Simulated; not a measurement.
# Lattice dynamics of AgBr (model cell, started as layered BN type)

How does AgBr (model cell, started as layered BN type) vibrate, and is this structure a minimum?

Main program and level: unnamed code; DFT PBE, scalar-relativistic, plane waves, PAW; PAW set soft_1.

The structure was built from a prototype and need not be the compound's stable phase.

## 1. Set-up

Symmetry: P6_3/mmc, No. 194, hexagonal system. Conventional cell: a = 4.956 Å, b = 4.956 Å, c = 7.153 Å, α = 90.00°, β = 90.00°, γ = 120.00°. Nearest to Ag lie 3 Br at 2.86 Å. Nearest to Br lie 3 Ag at 2.86 Å. Farther neighbours and most contacts between anions are not listed.

## 2. Relaxation

Harmonic phonons are second derivatives at a point where the forces vanish, and they are wanted at zero stress, so atoms and cell are relaxed first.

input.yaml reads:

```yaml
crystal:
  lattice:
    - [4.95574, 0.0, 0.0]
    - [-2.47787, 4.2918, 0.0]
    - [0.0, 0.0, 7.153]
  atoms:
    - { symbol: Ag, position: [0.333333, 0.666667, 0.25] }
    - { symbol: Ag, position: [0.666667, 0.333333, 0.75] }
    - { symbol: Br, position: [0.666667, 0.333333, 0.25] }
    - { symbol: Br, position: [0.333333, 0.666667, 0.75] }
kpoints:
  mp_grid: { grid: [6, 6, 4] }
hamiltonian:
  xc: pbe
  pseudopotentials: { kind: paw, paw: { folder: soft_1 } }
scf:
  occupations: { method: gaussian, width: 0.02 }
output:
  forces: true
  stress: true
  eigenvalues: true
  write_density: true
  write_potential: true
  elf: true
  volumetric_format: npy
relax:
  adjacent_minimum: "off"
  f_tol: 0.005
  max_steps: 80
  cell: { stress_tol: 0.05 }
```

Started as:

```
dft run input.yaml --threads 4 --pin off --max-ram 10240MiB --backend cpu --events-out ev --progress --plain --runs-dir out
```

Numbers of over 12 decimals in the logs are rounded to 6 here.

The log of the run:

```text
Warning: the atoms were moved onto the symmetric positions of the space group found under crystal.symmetry.tolerance 1.0e-5 (fractional; no operation is sought that the atoms, as they stand in a round, miss by more than twice it, and no atom is moved by as much as it), and the run uses the moved positions. Before a round's move an operation carried an atom to 4.96e-6 Å from where it should land, the largest such dist [...]
Engine: dft, aarch64-unknown-linux-gnu
Pseudopotentials: kind: paw
Pseudopotential: Ag, paw, valence charge 19, recommended cutoff 420 eV (normal), soft_1/Ag.paw
Pseudopotential: Br, paw, valence charge 7, recommended cutoff 420 eV (normal), soft_1/Br.paw
Functional definition: PBE
  parameter kappa = 0.804
  parameter beta = 0.066725
  exchange = pbe_x(kappa = kappa, mu = beta*pi^2/3)
  correlation = pbe_c(beta = beta)
Crystal: 4 atoms, lattice volume = 152.137 Å³
Basis set: ecut = 420 eV, 2981 PW (Γ), exchange–correlation on 72×72×96 points (8 copies of the dense FFT grid, shifted against one another)
Bands: 32, of which v1, the nominal top of the filled ones, is band 26 counted from 1 (25 counted from 0)
Symmetry: 24 space group operations
Space group: P63/mmc (ITA 194), of the structure as read, at distance tolerance 5.3e-5 Å
k-points: 21 of 144
Non-local potential: Ag, projectors of the file, l = 0: 3, l = 1: 2, l = 2: 2, l = 3: 1
Non-local potential: Br, projectors of the file, l = 0: 2, l = 1: 2, l = 2: 2
PAW form: soft (Blöchl's): semilocal exchange-correlation on the pseudo side does not see the compensation charge
PAW one-centre angular grid: Ag, 590 points (default); XC on 64 Gauss nodes
PAW one-centre angular grid: Br, 110 points (default); XC on 64 Gauss nodes
Initial density: superposition of atomic densities (chi_scale 0.1, normalization cell, long waves kept (reshape's long-wave potential 0.00 eV rms))
Initial wavefunctions: pseudopotential atomic-orbital guess
Functional: x = pbe(κ = 0.804, μ = 0.219515), c = pbe(β = 0.066725)
SCF iter   1: F=—  HF=-20749.363996 eV  |F-HF|=—  |Δ(HF+E_count)|=         —  Δρ=3.68e-2  dr2=2.64e0  ethr=3.10e-3  ⟨swp⟩=6.3  Hψ=2717  notcnv=0
preconditioner: auto → Resta (q_TF=auto, 2.281 Å⁻¹)  ε∞=4.8  [insulator: Δε(μ)=1.210 eV  Ē_g=9.233 eV  σ=0.020 eV  W_gap=1.00  n_scr=22 (ndim 8)  ℏωp=18.1 eV  f_vac=0.208  D(μ)=0.00/eV (n_scr^D=0)  ε∞_Penn≈4.8]
SCF iter   2: F=—  HF=-20748.564617 eV  |F-HF|=—  |Δ(HF+E_count)|=   7.99e-1  Δρ=9.69e-3  dr2=1.19e-1  ethr=3.10e-3  ⟨swp⟩=3.0  Hψ=1331  notcnv=0  defer=38
SCF iter   3: F=—  HF=-20748.547550 eV  |F-HF|=—  |Δ(HF+E_count)|=   1.71e-2  Δρ=4.39e-3  dr2=2.30e-2  ethr=2.28e-4  ⟨swp⟩=3.7  Hψ=1392  notcnv=0  defer=38
SCF iter   4: F=—  HF=-20748.548695 eV  |F-HF|=—  |Δ(HF+E_count)|=   1.14e-3  Δρ=1.06e-3  dr2=2.55e-3  ethr=4.42e-5  ⟨swp⟩=3.8  Hψ=1254  notcnv=0  defer=38
SCF iter   5: F=—  HF=-20748.549695 eV  |F-HF|=—  |Δ(HF+E_count)|=   1.00e-3  Δρ=3.01e-4  dr2=3.68e-4  ethr=4.90e-6  ⟨swp⟩=2.6  Hψ=1161  notcnv=0  defer=38
SCF iter   6: F=—  HF=-20748.550196 eV  |F-HF|=—  |Δ(HF+E_count)|=   5.00e-4  Δρ=6.74e-5  dr2=1.38e-5  ethr=7.08e-7  ⟨swp⟩=2.0  Hψ=1040  notcnv=0  defer=38
SCF iter   7: F=—  HF=-20748.550181 eV  |F-HF|=—  |Δ(HF+E_count)|=   1.51e-5  Δρ=2.51e-5  dr2=1.36e-6  ethr=2.65e-8  ⟨swp⟩=2.0  Hψ=1064  notcnv=0  defer=38
SCF iter   8: F=-20748.550185 eV  HF=-20748.550185 eV  |F-HF|=3.61e-8  |Δ(HF+E_count)|=   4.43e-6  Δρ=4.41e-6  dr2=2.92e-8  ethr=1.92e-10  ⟨swp⟩=12.8  Hψ=5266  notcnv=0
SCF 1 converged in 8 iterations: F = -20748.550185 eV  dr2 = 2.92e-8
  greatest PAW one-centre occupation: 1.001 electrons in one spin orbital (limit 2), on the Ag atom at site 1 (counted from 0), in its partial waves of l = 0
relax step   1: F+E_penalty+E_count = -20748.55018518 eV  Δ(F+E_penalty+E_count) = +0.000e0 eV  max|allowed force component| = 1.480e-16 eV/Å  Δτ_max = 0.0000 Å  P = -3.438 GPa  Ω = 152.137 Å³  (8 SCF iters, dr2 threshold 1.00e-7 eV, accepted)
Crystal: 4 atoms, lattice volume = 131.904 Å³
Basis set: ecut = 420 eV, 2573 PW (Γ), exchange–correlation on 72×72×96 points (8 copies of the dense FFT grid, shifted against one another)
Initial density: handed on by an earlier stage of this run
Initial wavefunctions: those handed on with the density
iter 1 solved again at ethr=6.06e-5 eV; its pass at ethr=3.10e-3 eV (dr2=3.15e-2 eV) is discarded
SCF iter   1: F=—  HF=-20748.899121 eV  |F-HF|=—  |Δ(HF+E_count)|=         —  Δρ=3.23e-3  dr2=2.93e-2  ethr=6.06e-5  ⟨swp⟩=1.3  Hψ=3602  notcnv=0
preconditioner: auto → Resta (q_TF=auto, 2.336 Å⁻¹)  ε∞=5.5  [insulator: Δε(μ)=1.135 eV  Ē_g=9.193 eV  σ=0.020 eV  W_gap=1.00  n_scr=22 (ndim 8)  ℏωp=19.4 eV  f_vac=0.190  D(μ)=0.00/eV (n_scr^D=0)  ε∞_Penn≈5.5]
SCF iter   2: F=—  HF=-20748.891515 eV  |F-HF|=—  |Δ(HF+E_count)|=   7.61e-3  Δρ=1.77e-3  dr2=6.71e-3  ethr=5.64e-5  ⟨swp⟩=2.8  Hψ=1015  notcnv=0
SCF iter   3: F=—  HF=-20748.889557 eV  |F-HF|=—  |Δ(HF+E_count)|=   1.96e-3  Δρ=4.72e-4  dr2=6.35e-4  ethr=1.29e-5  ⟨swp⟩=2.2  Hψ=1121  notcnv=0
SCF iter   4: F=—  HF=-20748.889557 eV  |F-HF|=—  |Δ(HF+E_count)|=   2.56e-7  Δρ=3.10e-4  dr2=1.37e-4  ethr=1.22e-6  ⟨swp⟩=2.2  Hψ=1017  notcnv=0
SCF iter   5: F=—  HF=-20748.889621 eV  |F-HF|=—  |Δ(HF+E_count)|=   6.40e-5  Δρ=7.13e-5  dr2=1.31e-5  ethr=2.63e-7  ⟨swp⟩=2.0  Hψ=1148  notcnv=0
SCF iter   6: F=—  HF=-20748.889648 eV  |F-HF|=—  |Δ(HF+E_count)|=   2.76e-5  Δρ=2.25e-5  dr2=8.03e-7  ethr=2.52e-8  ⟨swp⟩=2.0  Hψ=1017  notcnv=0
SCF iter   7: F=-20748.889650 eV  HF=-20748.889650 eV  |F-HF|=6.05e-8  |Δ(HF+E_count)|=   1.81e-6  Δρ=3.25e-6  dr2=1.37e-8  ethr=7.69e-10  ⟨swp⟩=11.0  Hψ=4924  notcnv=0
SCF 2 converged in 7 iterations: F = -20748.889650 eV  dr2 = 1.37e-8
  greatest PAW one-centre occupation: 1.000 electrons in one spin orbital (limit 2), on the Ag atom at site 1 (counted from 0), in its partial waves of l = 0
relax step   2: F+E_penalty+E_count = -20748.88965036 eV  Δ(F+E_penalty+E_count) = -3.395e-1 eV  max|allowed force component| = 2.074e-16 eV/Å  Δτ_max = 0.0000 Å  P = -1.494 GPa  Ω = 131.904 Å³  energy of the carried Pulay correction = +3.747e-3 eV  (7 SCF iters, dr2 threshold 4.00e-7 eV, accepted)
Crystal: 4 atoms, lattice volume = 117.985 Å³
Basis set: ecut = 420 eV, 2307 PW (Γ), exchange–correlation on 72×72×96 points (8 copies of the dense FFT grid, shifted against one another)
iter 1 solved again at ethr=2.38e-5 eV; its pass at ethr=3.10e-3 eV (dr2=1.24e-2 eV) is discarded
SCF iter   1: F=—  HF=-20748.928041 eV  |F-HF|=—  |Δ(HF+E_count)|=         —  Δρ=2.27e-3  dr2=1.08e-2  ethr=2.38e-5  ⟨swp⟩=2.1  Hψ=3740  notcnv=0
preconditioner: auto → Resta (q_TF=auto, 2.380 Å⁻¹)  ε∞=5.6  [insulator: Δε(μ)=1.069 eV  Ē_g=9.590 eV  σ=0.020 eV  W_gap=1.00  n_scr=22 (ndim 8)  ℏωp=20.5 eV  f_vac=0.164  D(μ)=0.00/eV (n_scr^D=0)  ε∞_Penn≈5.6]
SCF iter   2: F=—  HF=-20748.925384 eV  |F-HF|=—  |Δ(HF+E_count)|=   2.66e-3  Δρ=1.26e-3  dr2=2.90e-3  ethr=2.07e-5  ⟨swp⟩=2.2  Hψ=880  notcnv=0
SCF iter   3: F=—  HF=-20748.924711 eV  |F-HF|=—  |Δ(HF+E_count)|=   6.74e-4  Δρ=2.64e-4  dr2=1.70e-4  ethr=5.58e-6  ⟨swp⟩=2.0  Hψ=1066  notcnv=0
SCF iter   4: F=—  HF=-20748.924779 eV  |F-HF|=—  |Δ(HF+E_count)|=   6.79e-5  Δρ=2.19e-4  dr2=5.24e-5  ethr=3.27e-7  ⟨swp⟩=2.0  Hψ=1020  notcnv=0
SCF iter   5: F=—  HF=-20748.924798 eV  |F-HF|=—  |Δ(HF+E_count)|=   1.88e-5  Δρ=5.55e-5  dr2=5.73e-6  ethr=1.01e-7  ⟨swp⟩=2.0  Hψ=1176  notcnv=0
SCF iter   6: F=-20748.924810 eV  HF=-20748.924810 eV  |F-HF|=8.31e-7  |Δ(HF+E_count)|=   1.19e-5  Δρ=1.11e-5  dr2=2.71e-7  ethr=7.69e-10  ⟨swp⟩=8.8  Hψ=5153  notcnv=0
SCF 3 converged in 6 iterations: F = -20748.924810 eV  dr2 = 2.71e-7
relax step   3: F+E_penalty+E_count = -20748.92481034 eV  Δ(F+E_penalty+E_count) = -3.516e-2 eV  max|allowed force component| = 1.573e-16 eV/Å  Δτ_max = 0.0000 Å  P = +1.227 GPa  Ω = 117.985 Å³  energy of the carried Pulay correction = +6.922e-3 eV  (6 SCF iters, dr2 threshold 4.00e-7 eV, accepted)
[...]
relax step   4: F+E_penalty+E_count = -20748.94611127 eV  Δ(F+E_penalty+E_count) = -2.130e-2 eV  max|allowed force component| = 1.665e-16 eV/Å  Δτ_max = 0.0000 Å  P = -0.023 GPa  Ω = 121.810 Å³  energy of the carried Pulay correction = +5.980e-3 eV  (6 SCF iters, dr2 threshold 4.00e-7 eV, accepted)
[...]
relax step   5: F+E_penalty+E_count = -20748.95220834 eV  Δ(F+E_penalty+E_count) = -6.097e-3 eV  max|allowed force component| = 9.714e-17 eV/Å  Δτ_max = 0.0000 Å  P = -0.040 GPa  Ω = 120.770 Å³  energy of the carried Pulay correction = +6.219e-3 eV  (5 SCF iters, dr2 threshold 4.00e-7 eV, accepted)
[...]
relax step   6: F+E_penalty+E_count = -20748.95550712 eV  Δ(F+E_penalty+E_count) = -3.299e-3 eV  max|allowed force component| = 2.278e-16 eV/Å  Δτ_max = 0.0000 Å  P = -0.006 GPa  Ω = 119.727 Å³  energy of the carried Pulay correction = +6.463e-3 eV  (5 SCF iters, dr2 threshold 2.02e-7 eV, accepted)
[...]
relax step   7: F+E_penalty+E_count = -20748.95585396 eV  Δ(F+E_penalty+E_count) = -3.468e-4 eV  max|allowed force component| = 2.301e-16 eV/Å  Δτ_max = 0.0000 Å  P = +0.023 GPa  Ω = 119.302 Å³  energy of the carried Pulay correction = +6.563e-3 eV  (5 SCF iters, dr2 threshold 1.59e-8 eV, accepted)
Basis set: ecut = 420 eV, 2283 PW (Γ), exchange–correlation on 64×64×90 points (8 copies of the dense FFT grid, shifted against one another)
Initial wavefunctions: pseudopotential atomic-orbital guess (no wavefunctions were taken with the density)
iter 1 solved again at ethr=2.30e-7 eV; its pass at ethr=3.10e-3 eV (dr2=1.20e-4 eV) is discarded
SCF iter   1: F=—  HF=-20748.950820 eV  |F-HF|=—  |Δ(HF+E_count)|=         —  Δρ=3.94e-4  dr2=2.45e-5  ethr=2.30e-7  ⟨swp⟩=3.0  Hψ=4563  notcnv=0
preconditioner: auto → Resta (q_TF=auto, 2.376 Å⁻¹)  ε∞=5.6  [insulator: Δε(μ)=1.173 eV  Ē_g=9.497 eV  σ=0.020 eV  W_gap=1.00  n_scr=22 (ndim 8)  ℏωp=20.4 eV  f_vac=0.175  D(μ)=0.00/eV (n_scr^D=0)  ε∞_Penn≈5.6]
SCF iter   2: F=—  HF=-20748.950834 eV  |F-HF|=—  |Δ(HF+E_count)|=   1.47e-5  Δρ=1.96e-4  dr2=9.08e-6  ethr=4.71e-8  ⟨swp⟩=2.0  Hψ=1194  notcnv=0
SCF iter   3: F=—  HF=-20748.950842 eV  |F-HF|=—  |Δ(HF+E_count)|=   7.37e-6  Δρ=6.62e-5  dr2=7.97e-7  ethr=1.75e-8  ⟨swp⟩=2.3  Hψ=1102  notcnv=0
SCF iter   4: F=—  HF=-20748.950846 eV  |F-HF|=—  |Δ(HF+E_count)|=   4.74e-6  Δρ=3.85e-6  dr2=1.03e-8  ethr=1.53e-9  ⟨swp⟩=2.0  Hψ=987  notcnv=0
SCF iter   5: F=—  HF=-20748.950846 eV  |F-HF|=—  |Δ(HF+E_count)|=   9.67e-9  Δρ=5.32e-7  dr2=6.49e-10  ethr=1.99e-11  ⟨swp⟩=2.0  Hψ=1203  notcnv=0
SCF iter   6: F=—  HF=-20748.950846 eV  |F-HF|=—  |Δ(HF+E_count)|=  5.57e-10  Δρ=1.89e-7  dr2=1.00e-10  ethr=1.25e-12  ⟨swp⟩=2.1  Hψ=986  notcnv=0
SCF iter   7: F=-20748.950846 eV  HF=-20748.950846 eV  |F-HF|=2.18e-11  |Δ(HF+E_count)|=  1.67e-10  Δρ=4.61e-8  dr2=4.24e-12  ethr=1.00e-12  ⟨swp⟩=6.0  Hψ=2913  notcnv=0
SCF 8 converged in 7 iterations: F = -20748.950846 eV  dr2 = 4.24e-12
relax step   8: F+E_penalty+E_count = -20748.95084634 eV  Δ(F+E_penalty+E_count) = +5.008e-3 eV  max|allowed force component| = 2.614e-16 eV/Å  Δτ_max = 0.0000 Å  P = +0.003 GPa  Ω = 119.302 Å³  stress off target by 6.82e-3 GPa  SCF on the basis re-selected at this cell (its energy is not comparable with the rows above)  (7 SCF iters)
basis re-selected at this cell: Δ(F+E_penalty+E_count) = +5.008e-3 eV, ΔP = -0.020 GPa vs the last step (what re-selecting the basis moved, of the pressure what is left beyond the Pulay correction that the steps carried, after the strain that the cell walked since its last selection, with what the two solves' SCF thresholds leave and, on support functions, any second-order correction that the steps lacked; it is no measure of the basis error at this ecutwfc). The dense FFT grid was sized anew with the basis: this SCF ran on 32×32×45 points, the steps before it on 36×36×48, so part of this shift can come from that change (see relax.cell in the input reference). [rest of the remark cut]
SCF converged after 7 iterations
Free energy (F): -20748.950846 eV
Harris-Foulkes:  -20748.950846 eV  (|F-HF|=2.18e-11)
Internal energy: -20748.950846 eV  (E = F + TS)
E sigma→0 (E₀):  -20748.950846 eV
Fermi energy:    5.574115 eV
--- Per-component energies (eV) ---
  E_band       = -868.576568
  E_kinetic    = 1199.432900
  E_local      = -7400.568183  (includes V_loc(G=0)·N_el)
  E_nonlocal   = 170.791211
  E_hartree    = 3397.435034
  E_xc         = -707.597341
  E_vxc        = -614.468823  (∫ρ·V_xc dr)
  E_paw        = -12543.653483  (= ΣΔE_a)
  E_vpaw       = -1018.634448  (= ΣTr[D̂ρ^β])
  E_aug_tail   = 0.000749  (compensation charges beyond the density's cutoff)
  E_ewald      = -4864.791734
  E_smearing   = -0.000000  (= −TS)
  E_closure    = -0.000000  (closes the sum)
  Σ components = -20748.950846   (vs F -20748.950846, Δ=0.00e0)
--- Forces (eV/Å), atoms counted from 1 ---
  atom   1  Ag     0.00000000     0.00000000    -0.00000000
  atom   2  Ag    -0.00000000    -0.00000000     0.00000000
  atom   3  Br     0.00000000    -0.00000000     0.00000000
  atom   4  Br    -0.00000000     0.00000000    -0.00000000
  max |Σ_I F_I| component: 9.25e-18 eV/Å
--- Stress (GPa, compression-positive) ---
        0.006821       0.000000      -0.000000
       -0.000000       0.006821       0.000000
       -0.000000       0.000000      -0.003554
  P = ⅓ Tr σ = 0.0034 GPa (0.034 kbar)
--- Band table (eV; the first three rows and the last of 21) ---
  k-point 0: bands = [... 22 lower, 4.6311, 4.6311, 4.9883, 4.9883, 6.1597, 7.3689, 11.7402, 11.7402, ... 2 higher]
  k-point 1: bands = [... 22 lower, 4.6983, 4.6983, 4.9535, 4.9535, 6.9362, 7.7090, 11.6516, 11.6516, ... 2 higher]
  k-point 2: bands = [... 22 lower, 4.8423, 4.8423, 4.8423, 4.8423, 8.0247, 8.0247, 11.7535, 11.7535, ... 2 higher]
  k-point 20: bands = [... 22 lower, 3.1783, 3.1783, 4.8855, 4.8855, 10.3495, 10.3495, 10.5021, 10.5021, ... 2 higher]
--- Relaxed structure (7 steps of the walk, 7 accepted, 1 SCFs on fresh bases) ---
  F+E_penalty+E_count = -20748.95084634 eV   max|allowed force component| = 2.614e-16 eV/Å   (the final SCF, on the basis selected at the relaxed cell)
  cell:  # Å, volume = 119.3020 Å³
    - [4.713469, 0, 0]
    - [-2.356734, 4.081984, -1.445575988822491e-17]
    - [0, -2.409294231269075e-17, 6.200631]
  atoms:
    - { symbol: Ag, position: [0.333333, 0.666667, 0.25] }
    - { symbol: Ag, position: [0.666667, 0.333333, 0.750000] }
    - { symbol: Br, position: [0.666667, 0.333333, 0.25] }
    - { symbol: Br, position: [0.333333, 0.666667, 0.750000] }
```

It took 9.7 s on 4 threads of Arm Neoverse V2, shared host; peak memory 0.52 GiB; 36 s of CPU time.

The steps of the relaxation:

| step | energy less that of the first step (eV) | largest force component (eV/Å) | pressure (GPa) | volume (Å³) |
| --- | --- | --- | --- | --- |
| 1 | 0.0000 | 0.0000 | -3.44 | 152.14 |
| 2 | -0.3395 | 0.0000 | -1.49 | 131.90 |
| 3 | -0.3746 | 0.0000 | 1.23 | 117.98 |
| 4 | -0.3959 | 0.0000 | -0.02 | 121.81 |
| 5 | -0.4020 | 0.0000 | -0.04 | 120.77 |
| 6 | -0.4053 | 0.0000 | -0.01 | 119.73 |
| 7 | -0.4057 | 0.0000 | 0.02 | 119.30 |
| 8* | -0.4007 | 0.0000 | 0.00 | 119.30 |

Relaxation steps marked * repeat the geometry before them on a plane-wave basis chosen anew for their cell, so energy and pressure can jump there.

Forces are held to the 24 operations that the run works with; a distortion that breaks them can't arise in this run.

| cell as run | before | after | change |
| --- | --- | --- | --- |
| a (Å) | 4.956 | 4.713 | -4.9 % |
| b (Å) | 4.956 | 4.713 | -4.9 % |
| c (Å) | 7.153 | 6.201 | -13.3 % |
| volume (Å³/atom) | 38.03 | 29.83 | -21.6 % |

Final coordinates:

```xyz
4
Lattice="4.7135 0.0000 0.0000 -2.3567 4.0820 0.0000 0.0000 0.0000 6.2006" Properties=species:S:1:pos:R:3 pbc="T T T"
Ag    0.0000    2.7213    1.5502
Ag    2.3567    1.3607    4.6505
Br    2.3567    1.3607    1.5502
Br    0.0000    2.7213    4.6505
```

Numbers from this step:

| Property | Result |
| --- | --- |
| pressure | 0.003363 GPa |
| gap on the k-mesh | 1.171 eV |
| volume per atom | 29.83 Å³ |
| direct gap on mesh | 1.171 eV |

Electrostatic potential energy in the ac plane at fractional y = 0.333, with atoms of Ag and Br within 0.2 Å of it. With pseudopotentials it is smooth inside the atoms' cores, unlike the true potential.

Ten even steps from '0' (-47 eV) to '9' (10 eV), each cell a mean:
```
99999999999999
99999998767899
99999996444689
99999984575479
99999984586479
99999985454589
99999997655799
99999999888999
99999999999999
99999999999999
99999999777899
99999996312689
99999983000279
99999983000279
99999985100489
99999998645799
99999999988999
99999999999999
```
Columns run along a (4.7 Å; values clipped at the 3rd and 97th percentile), rows up along c (6.2 Å). Atoms in or near the plane, at fractional coordinates: Ag at (0.67, 0.75), Br at (0.67, 0.25).

ELF in the ac plane at fractional y = 0.333, with atoms of Ag and Br within 0.2 Å of it. It is the smooth field of the valence electrons, not physical close to the nuclei.

Ten even steps from '0' (0.02) to '9' (0.87), each cell a mean:
```
00100000111000
12321012333210
24542113555321
25653124676521
25663124697531
24652114565421
13431012444310
01110001121100
00000000111000
00000024566421
00000258999863
10111379989984
11111489513995
11111499301896
11111489857995
00000279999974
00000136888741
00000001222210
```
Columns run along a (4.7 Å), rows up along c (6.2 Å). Atoms in or near the plane, at fractional coordinates: Ag at (0.67, 0.75), Br at (0.67, 0.25).

Valence density in the ac plane at fractional y = 0.333, with atoms of Ag and Br within 0.2 Å of it. It is the smooth field of the valence electrons, not physical close to the nuclei.

Values in e/Å³, 18 rows by 14 columns, each cell a mean:
```
 0  0  0  0  0  0  0  0  0  0  0  0  0  0
 0  0  0  0  0  0  0  0  1  1  1  0  0  0
 0  0  0  0  0  0  0  1  4  6  5  2  0  0
 0  0  0  0  0  0  0  3 10 16 12  4  1  0
 0  0  0  0  0  0  0  3 12 20 15  5  1  0
 0  0  0  0  0  0  0  2  6 10  7  2  1  0
 0  0  0  0  0  0  0  1  2  2  2  1  0  0
 0  0  0  0  0  0  0  0  0  0  0  0  0  0
 0  0  0  0  0  0  0  0  0  0  0  0  0  0
 0  0  0  0  0  0  0  0  0  0  0  0  0  0
 0  0  0  0  0  0  0  0  1  1  1  0  0  0
 0  0  0  0  0  0  0  1  1  1  1  1  0  0
 0  0  0  0  0  0  0  1  1  0  1  1  1  0
 0  0  0  0  0  0  1  1  1  0  0  1  1  0
 0  0  0  0  0  0  0  1  1  1  1  1  1  0
 0  0  0  0  0  0  0  1  1  1  1  1  0  0
 0  0  0  0  0  0  0  0  0  0  0  0  0  0
 0  0  0  0  0  0  0  0  0  0  0  0  0  0
```
Columns run along a (4.7 Å), rows up along c (6.2 Å). Atoms in or near the plane, at fractional coordinates: Ag at (0.67, 0.75), Br at (0.67, 0.25).

In this step the volume went from 38.03 to 29.83 Å³/atom.

## 3. Bringing the structure to rest

The relaxation is repeated from its end on the same settings, as a check that it has come to rest.

input.yaml, the sections that differ from step 2:

```yaml
crystal:
  lattice:
    - [4.7134688954, 0.0, 0.0]
    - [-2.3567344477, 4.0819838033, 0.0]
    - [0.0, 0.0, 6.2006314807]
  atoms:
    - { symbol: Ag, position: [0.3333333333, 0.6666666667, 0.25] }
    - { symbol: Ag, position: [0.6666666667, 0.3333333333, 0.75] }
    - { symbol: Br, position: [0.6666666667, 0.3333333333, 0.25] }
    - { symbol: Br, position: [0.3333333333, 0.6666666667, 0.75] }
# kpoints, hamiltonian, scf, output, relax: as in step 2
```

The log of the run:

```text
[...]
Crystal: 4 atoms, lattice volume = 119.302 Å³
Basis set: ecut = 420 eV, 2283 PW (Γ), exchange–correlation on 64×64×90 points (8 copies of the dense FFT grid, shifted against one another)
Bands: 32, of which v1, the nominal top of the filled ones, is band 26 counted from 1 (25 counted from 0)
Symmetry: 24 space group operations
[...]
k-points: 21 of 144
[...]
--- Relaxed structure (1 steps of the walk, 1 accepted, 1 SCFs on fresh bases) ---
[...]
cell:  # Å, volume = 119.3020 Å³
    - [4.713469, 0.0, 0.0]
    - [-2.356734, 4.081984, 0.0]
    - [0.0, 0.0, 6.2006314807]
  atoms:
    - { symbol: Ag, position: [0.333333, 0.666667, 0.25] }
    - { symbol: Ag, position: [0.666667, 0.333333, 0.75] }
    - { symbol: Br, position: [0.666667, 0.333333, 0.25] }
    - { symbol: Br, position: [0.333333, 0.666667, 0.75] }
[key lines of the parts left out:]
SCF converged after 5 iterations
Free energy (F): -20748.950846 eV
Fermi energy:    5.574112 eV
P = ⅓ Tr σ = 0.0034 GPa (0.034 kbar)
```

Wall time 2.3 s (4 threads); peak memory 0.48 GiB.

Little changed from the start: no atom moved by 0.005 Å and no cell edge by 0.1 %.

This step gave:

```
pressure : 0.003365 GPa
```

In this step the volume went from 29.83 to 29.83 Å³/atom.

[end of part 1 of 3]

[Logs are printed without paths, hosts, clocks, repeated set-up lines and the standing remarks that a program may print on its own settings, such as how far it seeks lower states.]

[Hosts, paths, dates, database ids (printed as entryN), source tags and the programs' standing remarks are cut or masked in the printed files.]
